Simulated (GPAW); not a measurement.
# 2H-VSe2 monolayer in an electric field, part 2 of 2

How does 2H-VSe2 monolayer screen a perpendicular field?

GPAW 26.7.0; GPAW, PAW setups; layer in a repeated cell with vacuum, relaxation of atoms and in-plane cell (the session's first sound run).

So far. Step 4 (In a field): The dipole is now -0.0590 e Å, against 1.5e-4 in the run without a field. Step 5 (Field on): The dipole is now -0.0295 e Å, against 1.5e-4 in the run without a field.

### Step 7. In a field

Contents of run.py:

```python
import json
import numpy as np
from ase import Atoms
from gpaw import GPAW, PW
from gpaw.external import ConstantElectricField

slab = Atoms(
    ['Se', 'V', 'Se'],
    positions=[
        [-0.00000, 1.93042, 8.00000],
        [-0.00000, 0.00000, 9.60145],
        [-0.00000, 1.93042, 11.20290]],
    cell=[[3.34357, 0.0, 0.0], [-1.67179, 2.89561, 0.0], [0.0, 0.0, 19.2029]],
    pbc=[True, True, False],
    magmoms=[0.0, 1.0, 0.0])

slab.calc = GPAW(mode=PW(400), xc='PBE', kpts={'size': (12, 12, 1), 'gamma': True},
                 occupations={'name': 'fermi-dirac', 'width': 0.05}, nbands='160%',
                 convergence={'density': 1e-05}, maxiter=200,
                 poissonsolver={'dipolelayer': 'xy'},
                 external=ConstantElectricField(0.05, [0, 0, 1]),
                 symmetry={'tolerance': 1e-3}, txt='slab.txt')
result = {}
energy = slab.get_potential_energy()
fermi = slab.calc.get_fermi_level()
v = slab.calc.get_electrostatic_potential().mean((0, 1)) - fermi
n = slab.calc.get_pseudo_density().mean((0, 1))
L = slab.cell[2, 2]
z = np.arange(len(v)) * L / len(v)
low, high = slab.positions[:, 2].min(), slab.positions[:, 2].max()
below, above = np.interp([low - 5.8, high + 5.8], z, v)
slopes = [np.interp(x, z, np.gradient(v, z)) for x in (low - 5.8, high + 5.8)]
eps = np.array([[slab.calc.get_eigenvalues(k, s) for k in range(len(slab.calc.get_ibz_k_points()))]
                for s in range(slab.calc.get_number_of_spins())]) - fermi
top, bottom = eps[eps < 0].max(), eps[eps > 0].min()
dipole = slab.get_dipole_moment()[2]
print(f'energy {energy:.4f} eV, Fermi level {fermi:.4f} eV, dipole {dipole:.5f} e A')
print(f'potential 5.8 A off the faces, from the Fermi level: lower {below:.4f} eV, upper {above:.4f} eV')
print(f'slope of the potential there: lower {slopes[0]:.5f}, upper {slopes[1]:.5f} eV/A')
print(f'nearest levels on the mesh: {top:.4f} and {bottom:.4f} eV')
print('magnetic moment', round(slab.get_magnetic_moment(), 3))
result.update(energy=energy, fermi=fermi, dipole=dipole, below=below, above=above, slopes=slopes, edges=[top, bottom],
              z=z.tolist(), v=v.tolist(), n=n.tolist(), positions=slab.positions.tolist(),
              forces=slab.get_forces(apply_constraint=False).tolist(), moments=slab.get_magnetic_moments().tolist())
json.dump(result, open('result.json', 'w'))
```

Started as:

```bash
> OMP_NUM_THREADS=1 OPENBLAS_NUM_THREADS=1 python run.py
```

It took 3.8 min on 1 thread of Arm Neoverse V1, shared host; peak memory 0.41 GiB.

The electrostatic potential energy of an electron (without an applied field's), less the Fermi level, planar mean by z:

z (Å), electrostatic potential energy of an electron (without an applied field's), less the Fermi level, planar mean (eV) and a bar from the least value:
```
      0.0        5.5 ##############################
      0.5        5.6 ##############################
      1.0        5.6 ##############################
      1.5        5.6 ##############################
      2.0        5.6 ##############################
      2.5        5.6 ##############################
      3.0        5.6 ##############################
      3.5        5.6 ##############################
      4.0        5.6 ##############################
      4.5        5.6 ##############################
      5.0        5.6 ##############################
      5.5        5.6 ##############################
      6.0        5.4 ##############################
      6.5        5.0 #############################
      7.0        2.9 ###########################
      7.5       -5.6 #################
      8.0      -19.5 
      8.5       -7.6 ##############
      9.0       -5.1 #################
      9.5      -12.6 ########
     10.0       -8.1 ##############
     10.5       -4.6 ##################
     11.0      -16.3 ####
     11.5      -12.5 ########
     12.0        0.4 ########################
     12.5        4.2 ############################
     13.0        5.1 #############################
     13.5        5.3 ##############################
     14.0        5.3 ##############################
     14.5        5.3 ##############################
     15.0        5.3 ##############################
     15.5        5.3 ##############################
     16.0        5.3 ##############################
     16.5        5.3 ##############################
     17.0        5.3 ##############################
     17.5        5.3 ##############################
     18.0        5.3 ##############################
     18.5        5.3 ##############################
     19.0        5.4 ##############################
```

### Step 8. In a field

Changes to run.py since step 7:

```diff
@@ -20,3 +20,3 @@
                  poissonsolver={'dipolelayer': 'xy'},
-                 external=ConstantElectricField(0.05, [0, 0, 1]),
+                 external=ConstantElectricField(0.1, [0, 0, 1]),
                  symmetry={'tolerance': 1e-3}, txt='slab.txt')
```

Wall time 3.8 min (1 thread); peak memory 0.41 GiB.

Table of electrostatic potential energy of an electron (without an applied field's), less the Fermi level, planar mean by z:

```
z (Å)  electrostatic potential energy of an electron (without an applied field's), less the Fermi level, planar mean (eV)
    0                                                                                                                5.45
    1                                                                                                                5.73
    2                                                                                                                5.73
    3                                                                                                                5.73
    4                                                                                                                5.73
    5                                                                                                                5.72
    6                                                                                                                5.58
    7                                                                                                                2.98
    8                                                                                                               -19.4
    9                                                                                                               -5.07
   10                                                                                                               -8.14
   11                                                                                                               -16.4
   12                                                                                                               0.317
   13                                                                                                                4.94
   14                                                                                                                5.16
   15                                                                                                                5.18
   16                                                                                                                5.18
   17                                                                                                                5.18
   18                                                                                                                5.18
   19                                                                                                                5.29
```

The dipole is now 0.0295 e Å, against 1.5e-4 in the run without a field.

### Step 9. Field on

Changes to run.py since step 8:

```diff
@@ -20,3 +20,3 @@
                  poissonsolver={'dipolelayer': 'xy'},
-                 external=ConstantElectricField(0.1, [0, 0, 1]),
+                 external=ConstantElectricField(0.2, [0, 0, 1]),
                  symmetry={'tolerance': 1e-3}, txt='slab.txt')
```

It took 3.8 min on 1 thread; peak memory 0.41 GiB.

The dipole is now 0.0590 e Å, against 1.5e-4 in the run without a field.

### Step 10. In a field

Changes to run.py since step 9:

```diff
@@ -20,3 +20,3 @@
                  poissonsolver={'dipolelayer': 'xy'},
-                 external=ConstantElectricField(0.2, [0, 0, 1]),
+                 external=ConstantElectricField(0.3, [0, 0, 1]),
                  symmetry={'tolerance': 1e-3}, txt='slab.txt')
```

The job ended after 3.8 min (1 thread; peak memory 0.41 GiB).

Table of electrostatic potential energy of an electron (without an applied field's), less the Fermi level, planar mean by z:

```csv
z (Å),"electrostatic potential energy of an electron (without an applied field's), less the Fermi level, planar mean (eV)"
0.0,5.46
0.5,6.28
1.0,6.28
1.5,6.28
2.0,6.28
2.5,6.28
3.0,6.28
3.5,6.28
4.0,6.28
4.5,6.28
5.0,6.27
5.5,6.25
6.0,6.13
6.5,5.63
7.0,3.46
7.5,-5.09
8.0,-19.1
8.5,-7.29
9.0,-4.96
9.5,-12.6
10.0,-8.21
10.5,-4.83
11.0,-16.6
11.5,-13.0
12.0,-0.131
12.5,3.59
13.0,4.41
13.5,4.58
14.0,4.62
14.5,4.63
15.0,4.63
15.5,4.63
16.0,4.63
16.5,4.63
17.0,4.63
17.5,4.63
18.0,4.63
18.5,4.63
19.0,4.98
```

The dipole is now 0.0885 e Å, against 1.5e-4 in the run without a field.

### Step 11. The series

The members are put on one axis.

This step: induced dipole against applied field (GPAW 26.7.0).

Dipole along the normal against field:

| field (V/Å) | dipole along the normal (e·Å) |
| --- | --- |
| -0.200 | -0.0590 |
| -0.100 | -0.0295 |
| -0.050 | -0.0147 |
| 0.000 | 1.5e-4 |
| 0.050 | 0.0147 |
| 0.100 | 0.0295 |
| 0.200 | 0.0590 |
| 0.300 | 0.0885 |

### Step 12. What came out

```json
{
 "work function, both faces": "5.45 eV",
 "dipole along the normal": "1.5e-4 e Å, near the numerical noise",
 "induced dipole per field": "0.295 e Å per V/Å",
 "out-of-plane polarisability per area, α/(ε0 A)": "5.51 Å"
}
```

The field induces 0.295 e Å per V/Å, a polarisable thickness α/(ε0 A) of 5.51 Å beside 3.20 Å between the outermost nuclei. A perfect conductor would give the distance between its two image planes; a dielectric of thickness t gives t(1 - 1/ε). The induced dipole is linear in the field over this range. One magnetic start was tried; another order may lie lower. The layer's cell and atoms come from the relaxation; spin-orbit coupling and temperature are left out.

[Logs are printed without paths, hosts, clocks, repeated set-up lines and the standing remarks that a program may print on its own settings, such as how far it seeks lower states.]

[Hosts, paths, dates, database ids (printed as entryN), source tags and the programs' standing remarks are cut or masked in the printed files.]
